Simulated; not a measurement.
**The black phosphorene bilayer (AB) between two gates**

How do the bands of the black phosphorene bilayer (AB) follow a displacement field between two gates?

Calculated with an electronic-structure code; plane-wave DFT, PBE-D3(BJ), built-in PAW (set soft_1); PAW set soft_1, in the first sound run; inputs show where later runs differ.

Most raw output is cut from this account.

## (1) Set-up

The cell holds 8 atoms: 8 P. Its edges and angles: a = 4.620 Å, b = 3.300 Å, c = 46.380 Å, α = 90.0°, β = 90.0°, γ = 90.0°. Regions: layer 1: black phosphorene, 4 atoms (4 P); layer 2: black phosphorene, 4 atoms (4 P). Vacuum lies along c.

## (2) Relaxation

The starting cell is a guess, so the in-plane lattice and the atoms are relaxed first, with the slab cut off from its images along the normal.

Contents of input.yaml:

```yaml
crystal:
  lattice:
    - [4.62, 0.0, 0.0]
    - [0.0, 3.3, 0.0]
    - [0.0, 0.0, 46.380000001]
  atoms:
    - { symbol: P, position: [0.09, 0.0, 0.4172056921] }
    - { symbol: P, position: [0.41, 0.5, 0.4193617939] }
    - { symbol: P, position: [0.91, 0.0, 0.4655023717] }
    - { symbol: P, position: [0.59, 0.5, 0.46334627] }
    - { symbol: P, position: [0.09, 0.5, 0.5344976283] }
    - { symbol: P, position: [0.41, 0.0, 0.53665373] }
    - { symbol: P, position: [0.91, 0.5, 0.5827943079] }
    - { symbol: P, position: [0.59, 0.0, 0.5806382061] }
  periodic: [true, true, false]
kpoints:
  mp_grid: { grid: [8, 10, 1] }
hamiltonian:
  xc: pbe
  dispersion: d3bj
  pseudopotentials: { kind: paw, paw: { folder: soft_1 } }
scf:
  occupations: { method: fermi_dirac, width: 0.05 }
  convergence: { dr2_threshold: 1.0e-09 }
relax:
  f_tol: 0.004
  max_steps: 90
  cell: {}
output:
  write_potential: true
  write_density: true
  volumetric_format: npy
```

Started as:

```
$ dft run input.yaml --threads 4 --pin off --max-ram 8192MiB --backend cpu --events-out ev --progress --plain --runs-dir out
```

Wall time 2.1 min (4 threads of Arm Neoverse V1, shared host); peak memory 1.2 GiB; 8.2 min of CPU time.

Relaxation path:

| step | energy less that of the first step (eV) | largest force component (eV/Å) | volume (Å³) |
| --- | --- | --- | --- |
| 1 | 0.0000 | 1.0725 | 707.11 |
| 2 | -0.1641 | 0.4436 | 688.43 |
| 3 | -0.2758 | 0.1757 | 680.86 |
| 4 | -0.2981 | 0.2982 | 674.38 |
| 5 | -0.3327 | 0.0812 | 655.24 |
| 6 | -0.3392 | 0.0499 | 662.59 |
| 7 | -0.3396 | 0.0136 | 662.44 |
| 8 | -0.3397 | 0.0015 | 662.25 |
| 9* | -0.3394 | 0.0015 | 662.25 |

Relaxation steps marked * repeat the geometry before them on a plane-wave basis chosen anew for their cell, so energy and pressure can jump there.

Forces are held to the 4 operations that the run works with; a distortion that breaks them can't arise in this run.

| cell as run | before | after | change |
| --- | --- | --- | --- |
| a (Å) | 4.620 | 4.318 | -6.5 % |
| b (Å) | 3.300 | 3.307 | +0.2 % |

The atoms that moved most (Å, along periodic axes as changes of fractional coordinates times the final cell, across vacuum about the mean position):

| atom | dx | dy | dz | length |
| --- | --- | --- | --- | --- |
| P4 | -0.049 | 0.000 | 0.227 | 0.232 |
| P6 | 0.049 | 0.000 | -0.227 | 0.232 |
| P7 | 0.046 | 0.000 | -0.221 | 0.226 |
| P1 | -0.046 | 0.000 | 0.221 | 0.226 |
| P5 | -0.058 | 0.000 | -0.126 | 0.139 |
| P3 | 0.058 | 0.000 | 0.126 | 0.139 |
| P8 | -0.055 | 0.000 | -0.121 | 0.133 |
| P2 | 0.055 | 0.000 | 0.121 | 0.133 |

Numbers from this step:

* energy at zero smearing: -6047.7396 eV

The lattice constant a goes from 4.620 to 4.318 Å.

## (3) Gated layer, displacement field 0

The slab is cut off from its images along the normal. Two sheets of opposite charge stand for the gates, so the stack stays neutral in a displacement field; barriers ahead of the sheets keep electrons from leaking to them. The uncharged case sets the zero.

The cell differs from the one that the last finished run ended in (c 46.380 → 44.938 Å).

Contents of input.yaml:

```yaml
crystal:
  lattice:
    - [4.3183488086, 0.0, 0.0]
    - [0.0, 3.3065450884, 0.0]
    - [0.0, 0.0, 44.9381303906]
  atoms:
    - { symbol: P, position: [0.0793380421, 0.0, 0.4194656038] }
    - { symbol: P, position: [0.4227717955, 0.5, 0.4194772055] }
    - { symbol: P, position: [0.9234830265, 0.0, 0.4671990795] }
    - { symbol: P, position: [0.578573049, 0.5, 0.4672128968] }
    - { symbol: P, position: [0.0765169735, 0.5, 0.5328009205] }
    - { symbol: P, position: [0.421426951, 0.0, 0.5327871032] }
    - { symbol: P, position: [0.9206619579, 0.5, 0.5805343962] }
    - { symbol: P, position: [0.5772282045, 0.0, 0.5805227945] }
  periodic: [true, true, false]
  symmetry: { detect: true }
kpoints:
  mp_grid: { grid: [16, 22, 1] }
  band_path:
    path:
      - [0, 0, 0]
      - [0.5, 0, 0]
      - [0.5, 0.5, 0]
      - [0, 0, 0]
      - [0, 0.5, 0]
      - [0.5, 0.5, 0]
    npoints: 16
hamiltonian:
  xc: pbe
  dispersion: d3bj
  pseudopotentials: { kind: paw, paw: { folder: soft_1 } }
scf:
  occupations: { method: fermi_dirac, width: 0.02585 }
  convergence: { dr2_threshold: 1.0e-10 }
output:
  forces: true
  eigenvalues: true
  dos: { projected: true, e_range: [-3, 3], de: 0.01 }
  write_potential: true
  write_density: true
  volumetric_format: npy
  elf: true
external_charges:
  - { charge: 0, barrier: 10, axis: 3, height: 29.588, sigma: 0.25 }
  - { charge: 0, barrier: 10, axis: 3, height: 15.35, sigma: 0.25 }
```

Elapsed: 2 min, on 4 threads; peak memory 2.1 GiB; 8 min of CPU time.

Numbers from this step:

```
energy at zero smearing                                                             : -6047.7350 eV
gap along the path                                                                  : 0.1020 eV
smallest direct gap along the path                                                  : 0.1020 eV
gap, the smaller of path and mesh                                                   : 0.1020 eV
potential beyond the upper barrier and gate, less the barrier, from the Fermi level : 4.317 eV
```

Running mean over a fixed 2.7 Å (it still follows the layers) of the planar mean; beyond a gate it holds the 10 eV model barrier. Table of electron's electrostatic potential energy less the Fermi level by z:

z (Å), electron's electrostatic potential energy less the Fermi level (eV) and a bar from the least value:
```
        4       14.3 ##############################
        5       14.3 ##############################
        6       14.3 ##############################
        7       14.3 ##############################
        8       14.3 ##############################
        9       14.3 ##############################
       10       14.3 ##############################
       11       14.3 ##############################
       12       14.3 ##############################
       13       14.3 ##############################
       14       14.0 ##############################
       15       10.6 #########################
       16        6.8 ####################
       17        2.8 ###############
       18       -3.5 #######
       19       -6.1 ####
       20       -8.9 
       21       -5.8 ####
       22       -3.9 ######
       23       -4.1 ######
       24       -5.9 ####
       25       -8.9 
       26       -5.9 ####
       27       -3.2 #######
       28        3.0 ###############
       29        7.1 #####################
       30       10.9 ##########################
       31       14.1 ##############################
       32       14.3 ##############################
       33       14.3 ##############################
       34       14.3 ##############################
       35       14.3 ##############################
       36       14.3 ##############################
       37       14.3 ##############################
       38       14.3 ##############################
       39       14.3 ##############################
       40       14.3 ##############################
       41       14.3 ##############################
```

The density of states has structure finer than the step of the table below, so its rows give means over 0.2 eV, whole bins alone (the curve runs from -3 to 1.26 eV). Peaks (eV: height): -2.80: 4.68, -2.25: 5.78, -1.98: 6.82, -1.80: 5.58, -1.48: 5.97, -1.06: 3.19, 1.21: 4.54.

Table of density of states by energy, zero at the Fermi level of the run, which the smearing sets inside the gap; means over each step:

| energy (eV) | density of states (states/eV a cell) |
| --- | --- |
| -2.8 | 3.95 |
| -2.6 | 3.63 |
| -2.4 | 4.69 |
| -2.2 | 4.85 |
| -2.0 | 5.79 |
| -1.8 | 5.02 |
| -1.6 | 4.60 |
| -1.4 | 3.11 |
| -1.2 | 2.13 |
| -1.0 | 2.02 |
| -0.8 | 1.27 |
| -0.6 | 0.561 |
| -0.4 | 0.316 |
| -0.2 | 0.220 |
| 0.0 | 0.0405 |
| 0.2 | 0.538 |
| 0.4 | 1.15 |
| 0.6 | 3.24 |
| 0.8 | 3.35 |
| 1.0 | 3.51 |

Projected DOS per atom over height of the atomic layer and energy from the Fermi level. Layers: P2 P2 P2 P2 from below.

Ten even steps from '0' (0.005 states/eV) to '9' (0.710 states/eV), each cell a mean:
```
5555
4554
4554
4444
1111
0000
0000
0000
0000
0000
1221
2332
3333
4444
8888
8888
9999
8778
9779
6556
7667
5555
```
Columns: height of the atomic layer (Å) from 18.9 to 26.1 (not evenly spaced); rows upwards: energy from the Fermi level (eV) from -2.98 to 1.22.

Electronic bands along the path, in eV, zero at the Fermi level of the run, which the smearing sets inside the gap:

| point | band 17 | band 18 | band 19 | band 20 | band 21 | band 22 | band 23 | band 24 |
| --- | --- | --- | --- | --- | --- | --- | --- | --- |
| Γ | -2.35 | -2.31 | -1.04 | -0.05 | 0.05 | 0.72 | 0.74 | 1.03 |
| halfway | -2.52 | -1.48 | -1.07 | -1.01 | 0.86 | 1.32 | 1.43 | 1.52 |
| X | -1.50 | -1.50 | -1.24 | -1.24 | 1.42 | 1.43 | 1.48 | 1.48 |
| halfway | -2.38 | -2.38 | -1.74 | -1.74 | 1.99 | 1.99 | 2.63 | 2.63 |
| S | -2.12 | -2.12 | -2.11 | -2.11 | 1.87 | 1.87 | 1.88 | 1.88 |
| halfway | -2.47 | -2.22 | -1.86 | -1.42 | 1.18 | 1.20 | 1.73 | 1.81 |
| Γ | -2.35 | -2.31 | -1.04 | -0.05 | 0.05 | 0.72 | 0.74 | 1.03 |
| halfway | -2.56 | -2.05 | -1.21 | -1.02 | 0.41 | 0.55 | 1.01 | 1.53 |
| Y | -2.85 | -2.85 | -2.47 | -2.47 | 0.70 | 0.70 | 0.78 | 0.78 |
| halfway | -2.42 | -2.42 | -1.90 | -1.90 | 1.21 | 1.21 | 1.50 | 1.50 |
| S | -2.12 | -2.12 | -2.11 | -2.11 | 1.87 | 1.87 | 1.88 | 1.88 |

Valence density in the ca plane at fractional y = 0.000, with atoms of P within 0.2 Å of it. It is the smooth field of the valence electrons, not physical close to the nuclei.

Ten even steps from '0' (0.00 e/Å³) to '9' (0.76 e/Å³), each cell a mean:
```
00000001489888971385200000001121100000000000
00000000235444674574100000012344210000000000
00000000011112367752100111123677520000000000
00000000000001234321012354446755741000000000
00000000000000112110014898889723852000000000
00000000011110011100127944999978951000000000
00000000122321000000026723776677521000000000
00000000246642111100014777743232210000000000
00000001477774323221012466421111000000000000
00000002672387667752101223210000000000000000
00000002694499997895200111100111000000000000
```
Columns run along c (16.0 Å, from fractional 0.34 to 0.69 of the cell), rows up along a (4.3 Å). Atoms in or near the plane, at fractional coordinates: P at (0.42, 0.08), P at (0.47, 0.92), P at (0.53, 0.42), P at (0.58, 0.58).

ELF in the ca plane at fractional y = 0.000, with atoms of P within 0.2 Å of it. It is the smooth field of the valence electrons, not physical close to the nuclei.

Ten even steps from '0' (0.00) to '9' (0.97), each cell a mean:
```
00001589998788840179610000001121100000000000
00000147999766640167400000012444310000000000
00000001344322455553101343224555542100000000
00000000000001245421027998666411676410000000
00000000000000112110169987888401799741000000
00000000001110000000179821799746999851000000
00000000123321000000168500477889998630000000
00000001345653111110036533554467764100000000
00000135653355446763002456531111100000000000
00001368850047788998300233210000000000000000
00002589982179973699610011100000000000000000
```
Columns run along c (16.0 Å, from fractional 0.34 to 0.69 of the cell), rows up along a (4.3 Å). Atoms in or near the plane, at fractional coordinates: P at (0.42, 0.08), P at (0.47, 0.92), P at (0.53, 0.42), P at (0.58, 0.58).

Electrostatic potential energy in the ca plane at fractional y = 0.000, with atoms of P within 0.2 Å of it. With pseudopotentials it is smooth inside the atoms' cores, unlike the true potential.

Ten even steps from '0' (-54 eV) to '9' (10 eV), each cell a mean:
```
99888888752256400016788888888777888888889999
99888888876677510026788888887777778888889999
99888888888777753467888887777533678888889999
99888888888888777777888766775100267888889999
99888888888888877788887422464000167888889999
99888888887788888888876100155200378888889999
99888888877778888888875100157645678888889999
99888888765667888888876311367777888888889999
99888887631146777788887666678888888888889999
99888887510015764567888777778888888888889999
99888887510015520037888877888888888888889999
```
Columns run along c (16.0 Å, from fractional 0.34 to 0.69 of the cell; values clipped at the 3rd and 97th percentile), rows up along a (4.3 Å). Atoms in or near the plane, at fractional coordinates: P at (0.42, 0.08), P at (0.47, 0.92), P at (0.53, 0.42), P at (0.58, 0.58).

The gap, the smaller of path and mesh, is 0.102 eV.

## (4) Gated layer, displacement field 0.905 V/nm

Edit input.yaml of step 3 so:

```diff
@@ -37,3 +37,2 @@
   eigenvalues: true
-  dos: { projected: true, e_range: [-3, 3], de: 0.01 }
   write_potential: true
@@ -41,5 +40,6 @@
   volumetric_format: npy
-  elf: true
 external_charges:
   - { charge: 0, barrier: 10, axis: 3, height: 29.588, sigma: 0.25 }
+  - { charge: -0.007139, axis: 3, height: 31.088, sigma: 0.5 }
   - { charge: 0, barrier: 10, axis: 3, height: 15.35, sigma: 0.25 }
+  - { charge: 0.007139, axis: 3, height: 13.85, sigma: 0.5 }
```

Run time: 2 min. Hardware: 4 threads; peak memory 1.8 GiB; 7.9 min of CPU time.

This step gave:

- energy at zero smearing: -6047.7326 eV
- gap along the path: 0.1008 eV
- smallest direct gap along the path: 0.1008 eV
- gap, the smaller of path and mesh: 0.1008 eV
- potential beyond the upper barrier and gate, less the barrier, from the Fermi level: 4.678 eV

The electronic bands at the labelled points (eV, zero at the Fermi level of the run, which the smearing sets inside the gap):

| point | band 17 | band 18 | band 19 | band 20 | band 21 | band 22 | band 23 | band 24 |
| --- | --- | --- | --- | --- | --- | --- | --- | --- |
| Γ | -2.35 | -2.30 | -1.04 | -0.05 | 0.05 | 0.72 | 0.74 | 1.03 |
| halfway | -2.52 | -1.48 | -1.07 | -1.00 | 0.86 | 1.32 | 1.43 | 1.52 |
| X | -1.51 | -1.49 | -1.24 | -1.24 | 1.41 | 1.44 | 1.46 | 1.51 |
| halfway | -2.39 | -2.38 | -1.75 | -1.73 | 1.98 | 1.99 | 2.62 | 2.64 |
| S | -2.13 | -2.13 | -2.09 | -2.09 | 1.85 | 1.86 | 1.89 | 1.90 |
| halfway | -2.47 | -2.22 | -1.86 | -1.42 | 1.18 | 1.20 | 1.73 | 1.81 |
| Γ | -2.35 | -2.30 | -1.04 | -0.05 | 0.05 | 0.72 | 0.74 | 1.03 |
| halfway | -2.56 | -2.05 | -1.21 | -1.02 | 0.41 | 0.55 | 1.01 | 1.53 |
| Y | -2.85 | -2.85 | -2.47 | -2.47 | 0.70 | 0.70 | 0.78 | 0.78 |
| halfway | -2.42 | -2.42 | -1.89 | -1.89 | 1.21 | 1.21 | 1.50 | 1.50 |
| S | -2.13 | -2.13 | -2.09 | -2.09 | 1.85 | 1.86 | 1.89 | 1.90 |

The gap, the smaller of path and mesh, is 0.101 eV.

## (5) Gated layer, displacement field 1.81 V/nm

Edit input.yaml of step 4 so:

```diff
@@ -42,4 +42,4 @@
   - { charge: 0, barrier: 10, axis: 3, height: 29.588, sigma: 0.25 }
-  - { charge: -0.007139, axis: 3, height: 31.088, sigma: 0.5 }
+  - { charge: -0.014279, axis: 3, height: 31.088, sigma: 0.5 }
   - { charge: 0, barrier: 10, axis: 3, height: 15.35, sigma: 0.25 }
-  - { charge: 0.007139, axis: 3, height: 13.85, sigma: 0.5 }
+  - { charge: 0.014279, axis: 3, height: 13.85, sigma: 0.5 }
```

The job ended after 2.2 min (4 threads; peak memory 1.8 GiB).

The gap, the smaller of path and mesh, is 0.097 eV.

## (6) Gated layer, displacement field 2.71 V/nm

Edit input.yaml of step 5 so:

```diff
@@ -42,4 +42,4 @@
   - { charge: 0, barrier: 10, axis: 3, height: 29.588, sigma: 0.25 }
-  - { charge: -0.014279, axis: 3, height: 31.088, sigma: 0.5 }
+  - { charge: -0.021418, axis: 3, height: 31.088, sigma: 0.5 }
   - { charge: 0, barrier: 10, axis: 3, height: 15.35, sigma: 0.25 }
-  - { charge: 0.014279, axis: 3, height: 13.85, sigma: 0.5 }
+  - { charge: 0.021418, axis: 3, height: 13.85, sigma: 0.5 }
```

The job ended after 2.2 min (4 threads; peak memory 1.8 GiB).

The gap, the smaller of path and mesh, is 0.091 eV.

## (7) Gated layer, displacement field 3.62 V/nm

Edit input.yaml of step 6 so:

```diff
@@ -37,2 +37,3 @@
   eigenvalues: true
+  dos: { projected: true, e_range: [-3, 3], de: 0.01 }
   write_potential: true
@@ -40,6 +41,7 @@
   volumetric_format: npy
+  elf: true
 external_charges:
   - { charge: 0, barrier: 10, axis: 3, height: 29.588, sigma: 0.25 }
-  - { charge: -0.021418, axis: 3, height: 31.088, sigma: 0.5 }
+  - { charge: -0.028558, axis: 3, height: 31.088, sigma: 0.5 }
   - { charge: 0, barrier: 10, axis: 3, height: 15.35, sigma: 0.25 }
-  - { charge: 0.021418, axis: 3, height: 13.85, sigma: 0.5 }
+  - { charge: 0.028558, axis: 3, height: 13.85, sigma: 0.5 }
```

It took 2.1 min on 4 threads; peak memory 1.8 GiB; 8.3 min of CPU time.

Running mean over a fixed 2.7 Å (it still follows the layers) of the planar mean; beyond a gate it holds the 10 eV model barrier. Table of electron's electrostatic potential energy less the Fermi level by z:

| z (Å) | electron's electrostatic potential energy less the Fermi level (eV) |
| --- | --- |
| 4 | 12.9 |
| 6 | 12.9 |
| 8 | 12.9 |
| 10 | 12.9 |
| 12 | 12.9 |
| 14 | 12.7 |
| 16 | 6.15 |
| 18 | -3.67 |
| 20 | -8.96 |
| 22 | -3.94 |
| 24 | -5.87 |
| 26 | -5.83 |
| 28 | 3.42 |
| 30 | 11.9 |
| 32 | 15.7 |
| 34 | 15.8 |
| 36 | 15.8 |
| 38 | 15.8 |
| 40 | 15.8 |

The gap, the smaller of path and mesh, is 0.082 eV.

## (8) Gated layer, displacement field -1.81 V/nm

Edit input.yaml of step 7 so:

```diff
@@ -44,4 +44,4 @@
   - { charge: 0, barrier: 10, axis: 3, height: 29.588, sigma: 0.25 }
-  - { charge: -0.028558, axis: 3, height: 31.088, sigma: 0.5 }
+  - { charge: 0.014279, axis: 3, height: 31.088, sigma: 0.5 }
   - { charge: 0, barrier: 10, axis: 3, height: 15.35, sigma: 0.25 }
-  - { charge: 0.028558, axis: 3, height: 13.85, sigma: 0.5 }
+  - { charge: -0.014279, axis: 3, height: 13.85, sigma: 0.5 }
```

Run time: 2.2 min. Hardware: 4 threads; peak memory 1.8 GiB.

The gap, the smaller of path and mesh, is 0.097 eV.

(Part 1 of 2 ends here.)

[Logs are printed without paths, hosts, clocks, repeated set-up lines and the standing remarks that a program may print on its own settings, such as how far it seeks lower states.]

[Hosts, paths, dates, database ids (printed as entryN), source tags and the programs' standing remarks are cut or masked in the printed files.]

[Maps of the electrostatic potential energy from the program leave out the sawtooth potential of an applied field or a dipole correction, so their vacuum need not be flat; planar profiles and work functions include it.]
